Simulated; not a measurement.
# From PBEsol to G0W0: Ge5H (hydrogen-terminated (111) film, 10 layers), part 2 of 2

How far does one-shot GW move the PBEsol gap of Ge5H (hydrogen-terminated (111) film, 10 layers)?

PBEsol, then G0W0 on it, plane waves, PAW. Known limits of the many-body steps: finite bands, screening cutoff and k mesh; no spin-orbit coupling in G0W0.

So far. Step 3 (Bands along the symmetry lines): Over mesh and path the gap is 0.300 eV, direct, at k = Γ. The program's warnings for this run: xc potential rough in thin density.

In doubt: masses and optical values from hybrid runs of this build are listed as unsure (in some of the runs), which bears on the screening that GW takes from such a start.

## 4. One-shot GW

G0W0 replaces the xc potential by a self-energy built once from the orbitals of the start. Levels are corrected in the window of bands that the input names, at points of the mesh.

This step: G0W0 on PBEsol, plane waves, PAW; PAW set soft_1.

File input.yaml:

```yaml
crystal:
  lattice:
    - [4.000810168, 0.0, 0.0]
    - [-2.000405084, 3.4648032412, 0.0]
    - [0.0, 0.0, 57.0]
  atoms:
    - { symbol: Ge, position: [0.3333333333, 0.6666666667, 0.3788484004] }
    - { symbol: Ge, position: [0.0, 0.0, 0.3925667021] }
    - { symbol: Ge, position: [0.0, 0.0, 0.4354536141] }
    - { symbol: Ge, position: [0.6666666667, 0.3333333333, 0.4498048235] }
    - { symbol: Ge, position: [0.6666666667, 0.3333333333, 0.4928244269] }
    - { symbol: Ge, position: [0.3333333333, 0.6666666667, 0.5071755731] }
    - { symbol: Ge, position: [0.3333333333, 0.6666666667, 0.5501951765] }
    - { symbol: Ge, position: [0.0, 0.0, 0.5645463859] }
    - { symbol: Ge, position: [0.0, 0.0, 0.6074332979] }
    - { symbol: Ge, position: [0.6666666667, 0.3333333333, 0.6211515996] }
    - { symbol: H, position: [0.3333333333, 0.6666666667, 0.3516051831] }
    - { symbol: H, position: [0.6666666667, 0.3333333333, 0.6483948169] }
  periodic: [true, true, false]
kpoints:
  mp_grid: { grid: [6, 6, 1] }
hamiltonian:
  xc: pbesol
  pseudopotentials: { kind: paw, paw: { folder: soft_1 }, xc_functional: pbe }
scf:
  occupations: { method: fixed }
  convergence: { dr2_threshold: 1.0e-10 }
gw:
  n_empty_bands: 1165
  ecut_chi: 75.0
  qp_bands: [v4, c4]
  qp_kpoints: band_edges
  screening: { model: contour_deformation }
```

Started as:

```bash
> dft run input.yaml --threads 3 --pin off --max-ram 92160MiB --backend cuda --events-out ev --progress --plain --runs-dir out --devices 1 --max-vram 13GiB
```

Numbers of over 12 decimals in the logs are rounded to 6 here.

Log:

```text
GPUs: using 1 of 1 available (devices: 1).
[...]
GPU FFT provider: cuFFT
GPU libraries: cuBLAS 13.8.2, cuFFT 12.4.0, cuSOLVER 12.3.4
Crystal: 12 atoms, lattice volume = 790.135 Å³
Basis set: ecut = 420 eV, 15563 PW (Γ)
Bands: 86, of which v1, the nominal top of the filled ones, is band 71 counted from 1 (70 counted from 0)
Symmetry: 12 space group operations
[...]
k-points: 7 of 36
[...]
GPU buffer pool allocated for 279936 grid points (all kernels)
[...]
SCF iter  12: F=-42565.639092 eV  HF=-42565.639092 eV  |F-HF|=1.07e-9  |Δ(HF+E_count)|=  7.49e-10  Δρ=9.24e-8  dr2=9.69e-11  ethr=1.00e-12  ⟨swp⟩=17.7  Hψ=4057  notcnv=0
SCF 1 converged in 12 iterations: F = -42565.639092 eV  dr2 = 9.69e-11
[...]
the band table was solved once the SCF had ended and its energy, with any forces and stress, was formed, with the checks that follow a solve (2799 applications of the Hamiltonian). They found nothing against the state; the energy, forces and stress were not computed again (output.eigenvalues in the input reference)
[...]
WARN: eigensolver did not converge (k=3): 2 band(s) unlocked after 6 eigensolves, warm-restarted (20 sweeps on the last) at ethr=2.08e-11 eV (storage-precision floor; scheduled 1.00e-12 eV) (lowest unlocked band 1238, counted from 0; max residual 2.13e-3 eV among the unlocked bands, 2.13e-3 eV over every band; other slots of this pass that fall short are told together in one closing line; warning suppressed until the next SCF loop or pass starts)
G₀W₀ screening: q 1/7
[... further progress lines ...]
SCF converged after 12 iterations
Free energy (F): -42565.639092 eV
[...]
Internal energy: -42565.639092 eV  (E = F + TS)
E sigma→0 (E₀):  -42565.639092 eV
Fermi energy:    -4.278173 eV
[...]
--- Band table (eV; the first three rows and the last of 7) ---
  k-point 0: bands = [... 67 lower, -4.6075, -4.6075, -4.2782, -4.2782, -3.9786, -3.8180, -3.7065, -3.5113, ... 11 higher]
  k-point 1: bands = [... 67 lower, -5.5068, -5.1291, -5.0785, -4.7207, -2.8418, -2.5533, -2.5199, -2.4290, ... 11 higher]
  k-point 2: bands = [... 67 lower, -6.2425, -5.7924, -5.7642, -5.4198, -3.3671, -3.3248, -3.0369, -2.6929, ... 11 higher]
  k-point 6: bands = [... 67 lower, -6.9322, -6.7137, -6.7137, -6.6278, -2.3629, -2.3629, -2.3165, -1.3491, ... 11 higher]
  ° read free of the cell's end (the report's vacuum.weakly_bound_levels)
--- G₀W₀: contour deformation, 8 samples at zero and on the imaginary axis and 2 off it, 36 q-points, 1165 empty bands' worth ---
  eigenvalues of the whole cell's RPA ε∞ on this k-mesh (on a slab, of 1 + 4πα/V) = 1.2791, 16.5619, 16.5619; static W/v taken at q = 0 is 0.186009
  band pass: the eigensolver left bands unlocked in 1 slot; of largest residual, k=3: 1 band unlocked, the lowest band 1239 (counted from 1), max residual 8.38e-5 eV over all its bands; `*` marks the rows of those k-points, and any row can be off: every row's sums read bands of every k-point
  gw.qp_kpoints: band_edges: 5 of 7 stored k-points solved, in 1 pass; an edge of the gap read off the rows below is read off those points alone
    valence top: of the k-points left out ik 4 came nearest to being solved in a further pass, in band 71 (counted from 1, as in the quasiparticle table): it holds the edge there only if its correction is more favourable than any solved in that band by at least 0.963 eV; those differ by 0.092 eV
    conduction bottom: of the k-points left out ik 5 came nearest to being solved in a further pass, in band 72 (counted from 1, as in the quasiparticle table): it holds the edge there only if its correction is more favourable than any solved in that band by at least 1.047 eV; those differ by 0.172 eV
  `?` marks the rows in doubt; gw_qp.tsv's column doubts and the gw_qp event give each row's grounds
    ik  band        ε_KS         Σx   Σc(E_QP)       V_xc       Z   E_QP_lin       E_QP  E_QP is
     0    68     -4.6075   -15.2260     0.8447   -14.1585  0.7047    -4.8377    -4.8304  root
     0    69     -4.6075   -15.2260     0.8447   -14.1585  0.7047    -4.8377    -4.8304  root
     0    70     -4.2782   -15.2938     0.7095   -14.3846  0.7173    -4.4819    -4.4778  root
     0    71     -4.2782   -15.2938     0.7095   -14.3846  0.7173    -4.4819    -4.4778  root
     0    72     -3.9786   -10.2181    -3.4105   -13.9829  0.7214    -3.6084    -3.6243  root
     0    73     -3.8180   -10.1818    -3.4230   -13.9659  0.7151    -3.4364    -3.4569  root
     0    74     -3.7065   -11.8672    -3.3174   -15.6517  0.7171    -3.2048    -3.2393  root
     0    75     -3.5113   -10.5520    -3.4503   -14.3881  0.7054    -3.1185    -3.1255  root
     1    68     -5.5068   -15.0478     1.1811   -13.5955  0.7012    -5.7865    -5.7781  root
     1    69     -5.1291   -14.7714     0.8931   -13.6777  0.7134    -5.3337    -5.3296  root
     1    70     -5.0785   -15.0986     1.0064   -13.8526  0.7001    -5.3267    -5.3181  root
     1    71     -4.7207   -15.1728     0.8494   -14.1080  0.7147    -4.9413    -4.9360  root
     1    72     -2.8418   -10.1430    -3.5539   -14.0551  0.7177    -2.4667    -2.4835  root
     1    73     -2.5533    -8.8786    -3.7525   -12.8915  0.7124    -2.2832    -2.2929  root
     1    74     -2.5199    -8.2537    -3.7052   -12.1435  0.7152    -2.3316    -2.3354  root
     1    75     -2.4290    -8.9161    -3.7512   -12.9518  0.7040    -2.1317    -2.1445  root
     2    68     -6.2425   -15.0241     1.5104   -13.2016  0.6782    -6.5494    -6.5546  root ?
     2    69     -5.7924   -15.0651     1.3326   -13.4629  0.6939    -6.0747    -6.0619  root
     2    70     -5.7642   -14.8421     1.1778   -13.4308  0.7068    -6.0038    -5.9977  root
     2    71     -5.4198   -15.1246     1.1584   -13.7195  0.7088    -5.6737    -5.6665  root
     2    72     -3.3671    -8.5582    -3.4684   -12.2260  0.7231    -3.1636    -3.1677  root
     2    73     -3.3248    -8.9316    -3.4890   -12.6581  0.7217    -3.0807    -3.0873  root
     2    74     -3.0369    -7.7781    -3.6693   -11.6170  0.7136    -2.8635    -2.8673  root
     2    75     -2.6929    -8.2050    -3.6651   -12.0938  0.7724    -2.4566    -2.4692  root
     3    68     -6.5296   -15.0390     1.6430   -13.0701  0.6719    -6.8457    -6.8555  root *
     3    69     -6.0761   -15.0776     1.4671   -13.3301  0.6910    -6.3710    -6.3565  root *
     3    70     -6.0418   -14.9208     1.3384   -13.3306  0.7043    -6.3014    -6.2936  root *
     3    71     -5.7014   -15.1332     1.2901   -13.5846  0.7067    -5.9686    -5.9598  root *
     3    72     -3.5461    -9.8591    -3.3722   -13.5178  0.7217    -3.2476    -3.2596  root *
     3    73     -3.4086    -7.6037    -3.6142   -11.3529  0.7239    -3.2720    -3.2737  root *
     3    74     -3.1995    -7.6813    -3.6240   -11.4614  0.7157    -3.0406    -3.0434  root *
     3    75     -3.0203    -7.2989    -3.6680   -11.1006  0.7234    -2.8854    -2.8866  root *
     6    68     -6.9322   -14.6534     1.7600   -12.5831  0.6810    -7.2573    -7.2425  root
     6    69     -6.7137   -14.7530     1.6411   -12.8325  0.6957    -7.0051    -6.9931  root
     6    70     -6.7137   -14.7530     1.6411   -12.8325  0.6957    -7.0051    -6.9931  root
     6    71     -6.6278   -14.8269     1.6431   -12.8921  0.6942    -6.9346    -6.9194  root
     6    72     -2.3629    -7.7240    -3.8358   -11.7466  0.7210    -2.1723    -2.1762  root
     6    73     -2.3629    -7.7240    -3.8358   -11.7466  0.7210    -2.1723    -2.1762  root
     6    74     -2.3165    -7.7535    -3.8549   -11.8132  0.7205    -2.1069    -2.1116  root
     6    75     -1.3491    -8.0443    -4.1810   -12.5455  0.7016    -1.0178    -1.0288  root
```

The job ended after 3 min (1 × NVIDIA H100 80GB HBM3 (shared by 6 runs) with 3 threads of AMD EPYC 7R13 (Zen 3), shared host; peak memory 5.6 GiB; 4.5 min of CPU time).

This step gave:

| Item | Value |
| --- | --- |
| bands summed | 1236 |
| plane waves in the screening matrix | 1143 |
| q-points in the mesh | 36 |
| G0W0 gap over the corrected points | 0.8535 eV |
| k of the valence top | 0, 0, 0 |
| k of the conduction bottom | 0, 0, 0 |
| starting gap on the mesh | 0.2996 eV |
| Z at the valence top | 0.7173 |
| Z at the conduction bottom | 0.7214 |
| least direct G0W0 gap over the corrected points | 0.8535 eV |

Over 5 of 7 irreducible mesh points the G0W0 gap is 0.853 eV, direct, at k = Γ. The PBEsol gap of this run on the mesh is 0.300 eV. The two states that bound the G0W0 gap lie that far apart at the start, so the correction of the gap is 0.853 − 0.300 = +0.553 eV. The start of this run differs from the step before in occupations. The program's warnings for this run: eigensolver not converged. The program marks 1 of the 40 corrected levels as in doubt (Σc rises), neither edge state among them.

Labels follow the order of the start: v1 is the top filled band, c1 the lowest empty one; levels that stay degenerate share a row, the window can cut a multiplet, doubted levels are not marked in this list, bands outside the window were not corrected, and the list may be a part of the corrected levels. The levels before and after the correction (eV, zero at the valence-band top of each column):

```
           conduction bottom  valence top
Kohn-Sham               0.30         0.00
     G0W0               0.85         0.00
```

```
             level  occupation  energy (eV)
Kohn-Sham  Γ v4-v3           2       -0.329
Kohn-Sham  Γ v2-v1           2        0.000
Kohn-Sham     Γ c1           0        0.300
Kohn-Sham     Γ c2           0        0.460
Kohn-Sham     Γ c3           0        0.572
Kohn-Sham     Γ c4           0        0.767
     G0W0  Γ v4-v3           2       -0.353
     G0W0  Γ v2-v1           2        0.000
     G0W0     Γ c1           0        0.853
     G0W0     Γ c2           0        1.021
     G0W0     Γ c3           0        1.238
     G0W0     Γ c4           0        1.352
```

The parts of the quasiparticle energy for the two states that bound the G0W0 gap, in eV on the run's own scale (QP = start + Σx + Σc − Vxc, with Σc at the quasiparticle energy):

```
             edge  k  band   start       Σx      Σc      Vxc      Z      QP
      valence top  Γ    70  −4.278  −15.294   0.710  −14.385  0.717  −4.478
conduction bottom  Γ    72  −3.979  −10.218  −3.410  −13.983  0.721  −3.624
```

## 5. Spin-orbit coupling in PBEsol

This run has two-component orbitals with spin-orbit coupling.

This step: DFT, PBEsol with spin-orbit coupling, plane waves, PAW; PAW set soft_1.

Changes to input.yaml since step 4:

```diff
@@ -21,13 +21,17 @@
   mp_grid: { grid: [6, 6, 1] }
+  band_path:
+    path: [[0.0, 0.0, 0.0], [0.5, 0.0, 0.0], [0.3333333333, 0.3333333333, 0.0]]
+    npoints: 1
 hamiltonian:
   xc: pbesol
-  pseudopotentials: { kind: paw, paw: { folder: soft_1 }, xc_functional: pbe }
+  pseudopotentials: { kind: paw_fr, paw: { folder: soft_1 }, xc_functional: pbe }
 scf:
-  occupations: { method: fixed }
-  convergence: { dr2_threshold: 1.0e-10 }
-gw:
-  n_empty_bands: 1165
-  ecut_chi: 75.0
-  qp_bands: [v4, c4]
-  qp_kpoints: band_edges
-  screening: { model: contour_deformation }
+  occupations: { method: fermi_dirac, width: 0.02 }
+  n_extra_bands: 16
+magnetization:
+  noncollinear: true
+  spin_orbit: true
+output:
+  eigenvalues: true
+  forces: true
+  stress: true
```

Log:

```text
[...]
GPUs: using 1 of 1 available (devices: 1).
[...]
non-collinear run that drives no moment, with spin-orbit: no starting moment large enough to seed its density (crystal.atoms[].spin), no starting occupations that ask for one, no magnetisation constraint and no magnetic field, so the semilocal B_xc is pinned to zero
[...]
GPU FFT provider: cuFFT
GPU libraries: cuBLAS 13.8.2, cuFFT 12.4.0, cuSOLVER 12.3.4
Crystal: 12 atoms, lattice volume = 790.135 Å³
Basis set: ecut = 420 eV, 15563 PW (Γ), exchange–correlation on 54×54×768 points (8 copies of the dense FFT grid, shifted against one another)
Bands: 158, of which v1, the nominal top of the filled ones, is band 142 counted from 1 (141 counted from 0)
Symmetry: 12 space group operations + 12 with time reversal
[...]
k-points: 7 of 36
Projection manifold: j_resolved (fully-relativistic pseudo-atomic orbitals)
[...]
GPU buffer pool allocated for 279936 grid points (all kernels)
[...]
SCF iter   1: F=—  HF=-42567.384367 eV  |F-HF|=—  |Δ(HF+E_count)|=         —  Δρ=2.33e-2  dr2=3.54e0  dr2_m=0.00e0 (ungated)  ethr=2.53e-3  |M|=0.00e0 ∫|m|=0.00e0 μB  |m|>n=0.0e0 m-floor=0.0e0 τ_xc=0.0e0  β_m=0.30  ⟨swp⟩=1.3  Hψ=3615  notcnv=0
[...]
spin=Noncollinear: Resta preconditioning applied to the charge; magnetization (m_x, m_y, m_z) channels mix plain (no charge-response kernel on spin).
[...]
Free energy (F): -42566.580572 eV
[...]
Internal energy: -42566.580489 eV  (E = F + TS)
E sigma→0 (E₀):  -42566.580531 eV
Entropy (-TS):   -0.000083 eV (-0.007 meV/atom)
Fermi energy:    -4.078463 eV
[...]
--- Forces (eV/Å), atoms counted from 1 ---
  atom   1  Ge    -0.00000000    -0.00000000     0.00226282
  atom   2  Ge     0.00000000     0.00000000     0.00437528
  atom   3  Ge     0.00000000    -0.00000000    -0.00260973
  atom   4  Ge     0.00000000     0.00000000     0.00061545
  atom   5  Ge     0.00000000    -0.00000000    -0.00000415
  atom   6  Ge     0.00000000     0.00000000     0.00000415
  atom   7  Ge     0.00000000    -0.00000000    -0.00061545
  atom   8  Ge     0.00000000     0.00000000     0.00260973
  atom   9  Ge     0.00000000    -0.00000000    -0.00437528
  atom  10  Ge     0.00000000     0.00000000    -0.00226282
  atom  11  H      0.00000000     0.00000000    -0.00253675
  atom  12  H      0.00000000    -0.00000000     0.00253675
  max |Σ_I F_I| component: 9.40e-18 eV/Å
--- 2D stress c σ (N/m, compression-positive) ---
        0.740790       0.000000       0.000000
        0.000000       0.740790       0.000000
        0.000000       0.000000       0.000000
  P = ½ c Tr σ = 0.7408 N/m
--- Band table (eV; the first three rows and the last of 7) ---
  k-point 0: bands = [... 138 lower, -4.3626, -4.3626, -4.1801, -4.1801, -3.9768, -3.9768, -3.8165, -3.8165, ... 12 higher]
  k-point 1: bands = [... 138 lower, -5.0575, -5.0575, -4.7106, -4.7106, -2.8422, -2.8422, -2.5528, -2.5528, ... 12 higher]
  k-point 2: bands = [... 138 lower, -5.7507, -5.7507, -5.4050, -5.4050, -3.3656, -3.3656, -3.3234, -3.3234, ... 12 higher]
  k-point 6: bands = [... 138 lower, -6.7133, -6.7133, -6.6277, -6.6277, -2.3626, -2.3626, -2.3616, -2.3616, ... 12 higher]
  ° read free of the cell's end (the report's vacuum.weakly_bound_levels)
[key lines of the parts left out:]
SCF converged after 10 iterations
Magnetization: |M| = 0.0000 μB,  M = (+0.0000, +0.0000, +0.0000) μB
```

Run time: 14 s. Hardware: 1 × NVIDIA H100 80GB HBM3 (shared by 6 runs) with 3 threads; peak memory 1.4 GiB.

Numbers from this step:

* gap: 0.2033 eV
* valence top at: Γ
* conduction bottom at: Γ
* least direct gap: 0.2033 eV
* cell height: 57 Å
* thickness between outer atoms: 16.92 Å
* ionisation potential (top face): 4.180 eV
* electron affinity (top face): 3.977 eV

Over mesh and listed points the gap is 0.203 eV, direct, at k = Γ. PBEsol+SOC against PBEsol: 0.203 − 0.300 = −0.097 eV, with the same mesh, set of files (read in its fully relativistic form for the spin-orbit run) and cutoff, and both edges at the same k points. The spin-orbit run sees mesh and listed points alone, so its gap is an upper bound: the coupling can move an edge off these points, and the change over the zone, its sign included where it is small, is not known.

## 6. Side by side

Each gap is the least one over the points named; times are wall times on shared hosts, not benchmarks. A G0W0 time includes the run's own self-consistent start. Runs with listed points see these and the mesh alone, so an edge that moves elsewhere is missed. Rows marked * are further runs, not shown as steps, whose inputs differ from the G0W0 step on the same start in the columns given; solver thresholds can differ too. Rows marked ? have an edge level that the program doubts.

```
        level   mesh       files, cutoff  bands summed, screening                          points  gap (eV)  valence top  conduction bottom  least direct gap (eV)   time
       PBEsol  6×6×1  soft_1 PAW, 420 eV                        -                   mesh and path     0.300            Γ                  Γ                  0.300   15 s
   PBEsol+SOC  6×6×1  soft_1 PAW, 420 eV                        -          mesh and listed points     0.203            Γ                  Γ                  0.203   14 s
G0W0@PBEsol*?  6×6×1  soft_1 PAW, 420 eV               542, 41 eV  5 of 7 irreducible mesh points     0.748            Γ                  Γ                  0.748   38 s
  G0W0@PBEsol  6×6×1  soft_1 PAW, 420 eV              1236, 75 eV  5 of 7 irreducible mesh points     0.853            Γ                  Γ                  0.853  3 min
```

## 7. Summary of results

```json
{
  "PBEsol gap over mesh and path": "0.300 eV, direct, at k = Γ",
  "G0W0@PBEsol gap over 5 of 7 irreducible mesh points": "0.853 eV, direct, at k = Γ",
  "PBEsol+SOC gap over mesh and listed points": "0.203 eV",
  "GW settings": "6×6×1 mesh, 1165 empty bands, screening to 75 eV, PAW set soft_1 files",
  "known limits": "finite bands, screening cutoff and k mesh; no spin-orbit coupling in G0W0"
}
```

**Reading.** Over 5 of 7 irreducible mesh points the G0W0 gap is 0.853 eV, direct, at k = Γ. The PBEsol gap of this run on the mesh is 0.300 eV. The two states that bound the G0W0 gap lie that far apart at the start, so the correction of the gap is 0.853 − 0.300 = +0.553 eV. The valence state moves by −4.478 − (−4.278) = −0.200 eV and the conduction state by −3.624 − (−3.979) = +0.355 eV, on the run's own scale; how far single levels stand from their limit in bands is not shown. Both edges that PBEsol shows over mesh and path lie at k points where levels were corrected. Levels at other points were not corrected, so a lower G0W0 gap elsewhere in the zone is not ruled out. From 542 bands and 41 eV to 1236 bands and 75 eV the gap moves by 0.853 − 0.748 = +0.105 eV; bands and screening cutoff rise together, so their parts are not told apart. Two runs can't test a law of convergence, so the limit is not known. G0W0 on other starts in this series, not shown as steps and not all at these settings: 1.276 eV on HSE06 (6×6×1, soft_1 PAW, 612 bands, 45 eV). PBEsol+SOC against PBEsol: 0.203 − 0.300 = −0.097 eV, with the same mesh, set of files (read in its fully relativistic form for the spin-orbit run) and cutoff, and both edges at the same k points. The spin-orbit run sees mesh and listed points alone, so its gap is an upper bound: the coupling can move an edge off these points, and the change over the zone, its sign included where it is small, is not known. What spin-orbit coupling does to the G0W0 levels was not computed, so no sum with the G0W0 gap is formed. For the G0W0 step: the program's warnings for this run: eigensolver not converged. The program marks 1 of the 40 corrected levels as in doubt (Σc rises), neither edge state among them. The G0W0 runs are scalar-relativistic. No pair of G0W0 runs that differ in the mesh alone is shown (6×6×1 is a supercell whose nearest images lie 24 Å apart), so the error from the mesh is not known here. G0W0 is shown with one set of atomic data (soft_1 PAW), so the error from the files is not known here.

[Paths, hosts, dates, memory and timing lines, banners, echoed tables and standing remarks are left out of the program output.]

[Logs are printed without paths, hosts, clocks, repeated set-up lines and the standing remarks that a program may print on its own settings, such as how far it seeks lower states.]

[Runs of the session that timed out or met a known fault of the program may be left out.]

[Cells called generated may have been cut or substituted from an entry of the Crystallography Open Database or the Materials Project.]

[Hosts, paths, dates, database ids (printed as entryN), source tags and the programs' standing remarks are cut or masked in the printed files.]
